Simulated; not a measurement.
# Simulated STM of Ag(311), part 2 of 4

Aim: Tersoff-Hamann images and vacuum spectra of Ag(311).

Plane-wave DFT, PBE, built-in PAW (the session's first sound run).

So far, work function, upper face (eV): step 2 (relaxing the slab) 4.14.

**3. Images and spectra**

This step: plane-wave DFT, PBE, built-in PAW; Tersoff-Hamann images.

In the Tersoff-Hamann model the current follows the density of the states between the Fermi level and the bias, at the tip's place. That density is a faint tail, so the mesh is dense, empty bands are added and converged tightly, and narrow windows give the spectrum.

input.yaml reads:

```yaml
crystal:
  lattice:
    - [2.89206674, 0.0, 0.0]
    - [-1.44603337, 4.79595011, 0.0]
    - [0.0, 0.0, 25.6322697953]
  atoms:
    - { symbol: Ag, position: [0.81818182, 0.63636364, 0.3316132386] }
    - { symbol: Ag, position: [0.09090909, 0.18181818, 0.3797237419] }
    - { symbol: Ag, position: [0.3625257645, 0.725170967, 0.4285293806] }
    - { symbol: Ag, position: [0.6328522645, 0.2638899108, 0.4795536996] }
    - { symbol: Ag, position: [0.9024011281, 0.8012864013, 0.5276517118] }
    - { symbol: Ag, position: [0.1724749938, 0.3396534082, 0.5779316572] }
    - { symbol: Ag, position: [0.4454091961, 0.885183431, 0.628743313] }
    - { symbol: Ag, position: [0.7165818651, 0.428106918, 0.6736049596] }
kpoints:
  mp_grid: { grid: [22, 12, 1] }
hamiltonian:
  xc: pbe
scf:
  occupations: { method: fermi_dirac, width: 0.05 }
  convergence: { dr2_threshold: 1.0e-09 }
  n_extra_bands: 18
efield:
  axis: 3
  dipole_correction: true
  ramp_position: 0.97
  ramp_width: 0.06
output:
  band_densities:
    - { e_range: [-0.2, 0] }
    - { e_range: [-0.7, 0] }
    - { e_range: [-1.5, 0] }
    - { e_range: [0, 0.2] }
    - { e_range: [0, 0.7] }
    - { e_range: [0, 1.5] }
    - { e_range: [-2.0, -1.8] }
    - { e_range: [-1.8, -1.6] }
    - { e_range: [-1.6, -1.4] }
    - { e_range: [-1.4, -1.2] }
    - { e_range: [-1.2, -1.0] }
    - { e_range: [-1.0, -0.8] }
    - { e_range: [-0.8, -0.6] }
    - { e_range: [-0.6, -0.4] }
    - { e_range: [-0.4, -0.2] }
    - { e_range: [0.2, 0.4] }
    - { e_range: [0.4, 0.6] }
    - { e_range: [0.6, 0.8] }
    - { e_range: [0.8, 1.0] }
    - { e_range: [1.0, 1.2] }
    - { e_range: [1.2, 1.4] }
    - { e_range: [1.4, 1.6] }
    - { e_range: [1.6, 1.8] }
    - { e_range: [1.8, 2.0] }
  band_residual_tolerance: 0.0001
  dos: { projected: true, e_range: [-5, 4] }
  write_potential: true
  write_density: true
  volumetric_format: npy
```

Command:

```bash
dft run input.yaml --threads 4 --pin off --max-ram 12288MiB --backend cpu --events-out ev --progress --plain --runs-dir out
```

Numbers of over 12 decimals in the logs are rounded to 6 here.

The log of the run:

```text
[...]
Crystal: 8 atoms, lattice volume = 355.525 Å³
Basis set: ecut = 420 eV, 6941 PW (Γ)
Bands: 94, of which v1, the nominal top of the filled ones, is band 76 counted from 1 (75 counted from 0)
Symmetry: 1 space group operations
[...]
k-points: 134 of 264 (time reversal used)
[...]
SCF iter   1: F=—  HF=-60722.895989 eV  |F-HF|=—  |Δ(HF+E_count)|=         —  Δρ=8.65e-4  dr2=7.32e-3  ethr=1.77e-3  p=-0.001 e·Å  D=-7.42e-4 V/Å  ΔV_dip=0.02 eV  dr2_dipole=6.15e-7  V_vac-E_F(+/−)=4.12/4.10 eV  ⟨swp⟩=6.7  Hψ=51141  notcnv=0  defer=638
[...]
SCF iter   9: F=-60722.903054 eV  HF=-60722.903054 eV  |F-HF|=8.00e-11  |Δ(HF+E_count)|=  2.55e-10  Δρ=2.41e-7  dr2=1.59e-10  ethr=1.00e-12  p=-0.001 e·Å  D=-6.73e-4 V/Å  ΔV_dip=0.02 eV  dr2_dipole=1.01e-13  V_vac-E_F(+/−)=4.15/4.14 eV  ⟨swp⟩=17.7  Hψ=55565  notcnv=0
SCF 1 converged in 9 iterations: F = -60722.903054 eV  dr2 = 1.59e-10
[...]
WARN: The output density's exchange-correlation potential varies sharply where the density is thin. Do not read a vacuum level from v_tot or v_xc, or from such a field of the output density. On a cell that repeats whose density bears no net charge and no dipole along the vacuum's axis use v_es (v_loc + v_h of the components); under efield.dipole_correction with no amplitude use v_es + v_field, which holds any externa [...]
SCF converged after 9 iterations
Free energy (F): -60722.903054 eV
[...]
Internal energy: -60722.885917 eV  (E = F + TS)
E sigma→0 (E₀):  -60722.894486 eV
Entropy (-TS):   -0.017136 eV (-2.142 meV/atom)
Fermi energy:    4.120546 eV
Dipole field:    D = -0.000673 V/Å  (p = -0.001321 e·Å, saw-weighted, corrected)
Work function:   Φ+ = 4.1536 eV   Φ− = 4.1364 eV
[...]
--- Band table (eV; the first three rows and the last of 134) ---
  k-point 0: bands = [... 72 lower, 1.1295, 1.1480, 1.1892, 2.6659, 4.3742, 4.5684, 5.8321, 6.3944, ... 14 higher]
  k-point 1: bands = [... 72 lower, 1.1188, 1.1617, 1.1961, 2.6836, 4.0180, 4.5336, 5.3654, 6.3989, ... 14 higher]
  k-point 2: bands = [... 72 lower, 1.1250, 1.1989, 1.2102, 2.7361, 3.2203, 4.4356, 4.6617, 6.0075, ... 14 higher]
  k-point 133: bands = [... 72 lower, 3.8836, 4.0667, 4.3933, 4.9515, 5.8704, 6.3414, 7.0133, 7.2286, ... 14 higher]
--- Band densities, each state counted as filled ---
  window                                       electrons  max residual (eV)  cut levels
  e_range: [-0.2, 0]                            0.469697             4.1e-6           0
  e_range: [-0.7, 0]                            1.469697             4.1e-6           0
  e_range: [-1.5, 0]                            3.212121             4.1e-6           0
  e_range: [0, 0.2]                             0.454545             2.0e-5           0
  e_range: [0, 0.7]                             1.833333             4.8e-5           0
  e_range: [0, 1.5]                             3.704545             4.9e-5           0
  e_range: [-2, -1.8]                           0.371212             1.3e-6           0
  e_range: [-1.8, -1.6]                         0.287879             1.2e-6           0
  e_range: [-1.6, -1.4]                         0.363636             1.2e-6           0
  e_range: [-1.4, -1.2]                         0.469697             1.3e-6           0
  e_range: [-1.2, -1]                           0.393939             1.1e-6           0
  e_range: [-1, -0.8]                           0.469697             1.1e-6           0
  e_range: [-0.8, -0.6]                         0.439394             2.9e-6           0
  e_range: [-0.6, -0.4]                         0.318182             2.7e-6           0
  e_range: [-0.4, -0.2]                         0.439394             3.0e-6           0
  e_range: [0.2, 0.4]                           0.462121             2.0e-5           0
  e_range: [0.4, 0.6]                           0.537879             4.4e-5           0
  e_range: [0.6, 0.8]                           0.515152             4.8e-5           0
  e_range: [0.8, 1]                             0.469697             4.9e-5           0
  e_range: [1, 1.2]                             0.666667             4.7e-5           0
  e_range: [1.2, 1.4]                           0.454545             4.3e-5           0
  e_range: [1.4, 1.6]                           0.371212             3.3e-5           0
  e_range: [1.6, 1.8]                           0.643939             3.1e-5           0
  e_range: [1.8, 2]                             0.598485             3.2e-5           0
```

Run time: 1.7 min. Hardware: 4 threads of Intel Xeon Platinum 8488C (Sapphire Rapids), shared host; peak memory 4.2 GiB.

Reading the cycles: dr2 is the Hartree energy of the density residual (eV), the measure of convergence; HF is the Harris–Foulkes estimate of the energy, which meets the free energy F at convergence.

This step gave:

| Item | Value |
| --- | --- |
| energy at zero smearing | -60722.8945 eV |
| work function, upper face | 4.154 eV |
| dipole along the normal | -0.001321 e·Å |
| decay constant at -0.2 V | 1.189 Å⁻¹ |
| decay constant at -0.7 V | 1.175 Å⁻¹ |
| decay constant at -1.5 V | 1.182 Å⁻¹ |
| decay constant at +0.2 V | 1.140 Å⁻¹ |
| decay constant at +0.7 V | 0.9897 Å⁻¹ |
| decay constant at +1.5 V | 0.9699 Å⁻¹ |

Tip height over the top atom over a1 and a2. Constant current at the density 3.008e-05 e/Å^3, sample bias -0.2 V.

Ten even steps from '0' (2.71 Å) to '9' (3.18 Å):
```
00000000000000000000
11111111111111111111
33333333333333333333
55544444444445555555
66666666666666666666
77777777777778888888
88888888888889999999
99999999999999999999
99999999999999999999
99999999999999999999
88888888889999999998
77777777888888888887
66666666667777776666
44444555555555555555
33333333333333333333
11111112222222222111
00000000011111000000
00000000000000000000
```
Columns: a1 from 0 to 0.95; rows upwards: a2 from 0 to 0.944.

Tip height over the top atom over a1 and a2. Constant current at the density 2.601e-07 e/Å^3, sample bias -0.2 V.

Ten even steps from '_' (4.86 Å) to '@' (5.10 Å):
```
______________________________....______
::::::::::::::::::::::::::::::::::::::::
========================================
++++++++++++++++++++++++++++++++++++++++
########################################
%%%%%%%%%%%%%%%%%%%%%%%%%%%%%%%%%%%%%%%%
@@@@@@@@@@@@@@@@@@@@@@@@@@@@@@@@@@@@@@@@
@@@@@@@@@@@@@@@@@@@@@@@@@@@@@@@@@@@@@@@@
@@@@@@@@@@@@@@@@@@@@@@@@@@@@@@@@@@@@@@@@
@@@@@@@@@@@@@@@@@@@@@@@@@@@@@@@@@@@@@@@@
%%%%%%%%%%%%%%%%%%%%%%%%%%%%%%%%%%%%%%%%
########################################
++++++++++++++++++++++++++++++++++++++++
----------------------------------------
::::::::::::::::::::::::::::::::::::::::
________________________________________
________________________________________
________________________________________
```
Columns: a1 from 0 to 0.95; rows upwards: a2 from 0 to 0.944.

Tip height over the top atom over a1 and a2. Constant current at the density 1.014e-04 e/Å^3, sample bias -0.7 V.

Ten even steps from '0' (2.73 Å) to '9' (3.18 Å):
```
00000000000000000000
00000000000000000000
11111111111111111111
33333222222333333333
54444444444444555555
66666666666666666666
77777777777777888887
88888888888889999998
99998889999999999999
99999999999999999999
99999999999999999999
88888888899999999988
77777777888888888887
66666666667777776666
44444555555555555554
33333333333333333333
11111112222222211111
00000000000000000000
```
Columns: a1 from 0 to 0.95; rows upwards: a2 from 0 to 0.944.

Tip height over the top atom over a1 and a2. Constant current at the density 2.378e-04 e/Å^3, sample bias -1.5 V.

Values in Å, 12 rows by 16 columns, each cell a mean:
```
2.72 2.72 2.72 2.72 2.72 2.72 2.72 2.72 2.72 2.72 2.72 2.72 2.72 2.72 2.72 2.72
2.77 2.77 2.76 2.76 2.76 2.76 2.76 2.76 2.76 2.76 2.76 2.76 2.77 2.77 2.77 2.77
2.89 2.89 2.88 2.88 2.87 2.87 2.87 2.87 2.87 2.88 2.88 2.89 2.89 2.89 2.90 2.89
2.99 2.99 2.98 2.98 2.97 2.97 2.97 2.97 2.98 2.98 2.99 3.00 3.00 3.00 3.00 3.00
3.09 3.09 3.08 3.08 3.07 3.07 3.08 3.08 3.09 3.09 3.10 3.10 3.11 3.11 3.11 3.10
3.14 3.14 3.13 3.13 3.12 3.13 3.13 3.13 3.14 3.15 3.15 3.16 3.16 3.16 3.16 3.15
3.16 3.15 3.15 3.14 3.14 3.15 3.15 3.16 3.17 3.17 3.18 3.18 3.18 3.18 3.17 3.17
3.13 3.13 3.12 3.12 3.13 3.13 3.14 3.14 3.15 3.16 3.16 3.16 3.16 3.15 3.15 3.14
3.06 3.06 3.05 3.06 3.06 3.07 3.07 3.08 3.09 3.09 3.09 3.09 3.09 3.08 3.07 3.07
2.97 2.97 2.97 2.97 2.98 2.98 2.99 3.00 3.00 3.00 3.00 3.00 2.99 2.99 2.98 2.98
2.84 2.84 2.84 2.85 2.85 2.86 2.86 2.87 2.87 2.87 2.87 2.87 2.86 2.85 2.85 2.84
2.75 2.75 2.75 2.76 2.76 2.77 2.77 2.77 2.78 2.77 2.77 2.77 2.76 2.76 2.75 2.75
```
Columns: a1 from 0 to 0.95; rows upwards: a2 from 0 to 0.944.

Density over a1 and a2. Constant height 5 Å over the top atom, sample bias +1.5 V.

Values in units of 1e-5 e/Å³, 12 rows by 16 columns, each cell a mean:
```
1.4 1.4 1.4 1.4 1.4 1.4 1.4 1.4 1.4 1.4 1.4 1.4 1.4 1.4 1.4 1.4
1.5 1.5 1.5 1.5 1.5 1.5 1.5 1.5 1.5 1.5 1.5 1.5 1.5 1.5 1.5 1.5
1.6 1.6 1.6 1.6 1.6 1.6 1.6 1.6 1.6 1.6 1.6 1.6 1.6 1.6 1.6 1.6
1.8 1.8 1.8 1.8 1.8 1.8 1.8 1.8 1.8 1.8 1.8 1.8 1.8 1.8 1.8 1.8
2.0 2.0 2.0 2.0 2.0 2.0 2.0 2.0 2.0 2.0 2.0 2.0 2.0 2.0 2.0 2.0
2.1 2.1 2.1 2.1 2.1 2.1 2.1 2.1 2.1 2.1 2.1 2.1 2.1 2.1 2.1 2.1
2.2 2.2 2.2 2.2 2.2 2.2 2.2 2.2 2.2 2.2 2.2 2.2 2.2 2.2 2.2 2.2
2.1 2.1 2.1 2.1 2.1 2.1 2.1 2.1 2.1 2.1 2.1 2.1 2.1 2.1 2.1 2.1
1.9 1.9 1.9 1.9 1.9 1.9 1.9 1.9 1.9 1.9 1.9 1.9 1.9 1.9 1.9 1.9
1.7 1.7 1.7 1.7 1.7 1.7 1.7 1.7 1.7 1.7 1.7 1.7 1.7 1.7 1.7 1.7
1.5 1.5 1.5 1.5 1.5 1.5 1.5 1.5 1.5 1.5 1.5 1.5 1.5 1.5 1.5 1.5
1.4 1.4 1.4 1.4 1.4 1.4 1.4 1.4 1.4 1.4 1.4 1.4 1.4 1.4 1.4 1.4
```
Columns: a1 from 0 to 0.95; rows upwards: a2 from 0 to 0.944.

The local density of states 4 A over the top atom by energy, zero at the Fermi level; values in e/(Å³ eV):

| energy (eV) | mean over the cell | over Ag (atom 8) |
| --- | --- | --- |
| -1.90 | 2.2e-6 | 3.2e-6 |
| -1.70 | 2.9e-6 | 4.2e-6 |
| -1.50 | 5.8e-6 | 7.7e-6 |
| -1.30 | 2.4e-5 | 3.2e-5 |
| -1.10 | 1.4e-5 | 2.0e-5 |
| -0.90 | 1.7e-5 | 2.3e-5 |
| -0.70 | 1.4e-5 | 2.0e-5 |
| -0.50 | 1.2e-5 | 1.7e-5 |
| -0.30 | 1.6e-5 | 2.2e-5 |
| -0.10 | 1.4e-5 | 1.9e-5 |
| 0.10 | 2.5e-5 | 3.4e-5 |
| 0.30 | 2.3e-5 | 3.1e-5 |
| 0.50 | 1.1e-4 | 1.4e-4 |
| 0.70 | 1.1e-4 | 1.5e-4 |
| 0.90 | 9.7e-5 | 1.2e-4 |
| 1.10 | 1.1e-4 | 1.4e-4 |
| 1.30 | 9.6e-5 | 1.3e-4 |
| 1.50 | 1.2e-4 | 1.9e-4 |
| 1.70 | 1.4e-4 | 2.0e-4 |
| 1.90 | 1.4e-4 | 2.2e-4 |

States from 0 to 0.2 eV. Table of planar mean of the window's density by height over the top atom:

| height over the top atom (Å) | planar mean of the window's density (e/Å³) |
| --- | --- |
| 1.50 | 9.5e-4 |
| 1.75 | 6.1e-4 |
| 2.00 | 3.8e-4 |
| 2.25 | 2.3e-4 |
| 2.50 | 1.4e-4 |
| 2.75 | 8.0e-5 |
| 3.00 | 4.6e-5 |
| 3.25 | 2.7e-5 |
| 3.50 | 1.5e-5 |
| 3.75 | 8.7e-6 |
| 4.00 | 4.9e-6 |
| 4.25 | 2.8e-6 |
| 4.50 | 1.6e-6 |
| 4.75 | 8.7e-7 |
| 5.00 | 4.9e-7 |
| 5.25 | 2.7e-7 |
| 5.50 | 1.5e-7 |
| 5.75 | 8.4e-8 |
| 6.00 | 4.6e-8 |
| 6.25 | 2.6e-8 |
| 6.50 | 1.4e-8 |
| 6.75 | 7.9e-9 |

Projected DOS per atom over height of the atomic layer and energy from the Fermi level. Layers: Ag Ag Ag Ag Ag Ag Ag Ag from below.

Ten even steps from '0' (0.09 states/eV) to '9' (4.71 states/eV), each cell a mean:
```
00000000
00000000
00000000
00000000
00000000
00000000
00000000
00000000
00000000
00000000
00000000
00000000
00000000
00000000
00000000
00000000
23222233
98777789
96655679
96655669
87677678
67566576
```
Columns: height of the atomic layer (Å) from 8.5 to 17.3 (not evenly spaced); rows upwards: energy from the Fermi level (eV) from -4.97 to 3.92.

Band density in the ca plane at fractional y = 0.182, with atoms of Ag within 0.2 Å of it.

Values in units of 1e-2 Å⁻³, 5 rows by 16 columns, each cell a mean:
```
0.0 0.1 0.3 0.4 0.2 0.2 0.3 0.3 0.2 0.2 0.3 0.2 0.1 0.0 0.0 0.0
0.0 0.1 0.3 0.3 0.2 0.4 0.7 0.2 0.2 0.2 0.3 0.3 0.1 0.0 0.0 0.0
0.0 0.1 0.3 0.3 0.2 0.3 0.5 0.2 0.2 0.3 0.3 0.3 0.1 0.0 0.0 0.0
0.0 0.1 0.3 0.6 0.2 0.2 0.2 0.3 0.3 0.3 0.3 0.2 0.1 0.0 0.0 0.0
0.0 0.1 0.3 1.2 0.2 0.2 0.3 0.3 0.3 0.3 0.3 0.2 0.1 0.0 0.0 0.0
```
Columns run along c (16.0 Å, from fractional 0.24 to 0.87 of the cell), rows up along a (2.9 Å). Atoms in or near the plane, at fractional coordinates: Ag at (0.38, 0.09).

Band density in the ca plane at fractional y = 0.182, with atoms of Ag within 0.2 Å of it.

Values in units of 1e-2 Å⁻³, 5 rows by 16 columns, each cell a mean:
```
0.1 0.3 0.8 1.6 0.8 0.8 0.9 0.8 0.8 0.7 0.8 0.8 0.3 0.0 0.0 0.0
0.1 0.2 0.7 1.0 0.8 1.3 2.1 0.7 0.8 0.8 0.8 0.9 0.3 0.0 0.0 0.0
0.1 0.2 0.7 1.0 0.8 1.1 1.7 0.7 0.8 0.8 0.8 0.9 0.3 0.0 0.0 0.0
0.1 0.3 0.8 2.2 0.8 0.8 0.8 0.8 0.8 0.7 0.8 0.7 0.3 0.0 0.0 0.0
0.1 0.3 0.8 4.1 0.9 0.7 0.8 0.8 1.0 0.7 0.7 0.7 0.2 0.0 0.0 0.0
```
Columns run along c (16.0 Å, from fractional 0.24 to 0.87 of the cell), rows up along a (2.9 Å). Atoms in or near the plane, at fractional coordinates: Ag at (0.38, 0.09).

Band density in the ca plane at fractional y = 0.182, with atoms of Ag within 0.2 Å of it.

Ten steps, logarithmic in the rise over the least value, from '0' (0.00 Å⁻³) to '9' (0.12 Å⁻³), each cell a mean:
```
01234456678655566655566665555555543210000000
01233456666555667765555555555666543211000000
01233455666556678875555555555666554211000000
01233455666556678875555555555666554211000000
01233456666555667765555555555666543211000000
01234456688655566655566665555555543210000000
01234556699745555555666665555555543210000000
01234556699745555555666665555555543210000000
```
Columns run along c (16.0 Å, from fractional 0.24 to 0.87 of the cell), rows up along a (2.9 Å). Atoms in or near the plane, at fractional coordinates: Ag at (0.38, 0.09).

By hand: a state at energy E under a flat barrier decays with κ = 0.512 √(barrier in eV) Å⁻¹. For the window at +0.2 V the mean barrier is 4.15 − (+0.10) = 4.05 eV, so κ = 1.03 Å⁻¹ for states at the zone centre; the fit gives 1.14 Å⁻¹. It is larger, as for states with momentum along the surface, which decay faster.

Over the biases and setpoints the corrugation runs from 0.18 to 0.57 Å.

(Continued in part 3 of 4.)

[Logs are printed without paths, hosts, clocks, repeated set-up lines and the standing remarks that a program may print on its own settings, such as how far it seeks lower states.]

[Hosts, paths, dates, database ids (printed as entryN), source tags and the programs' standing remarks are cut or masked in the printed files.]
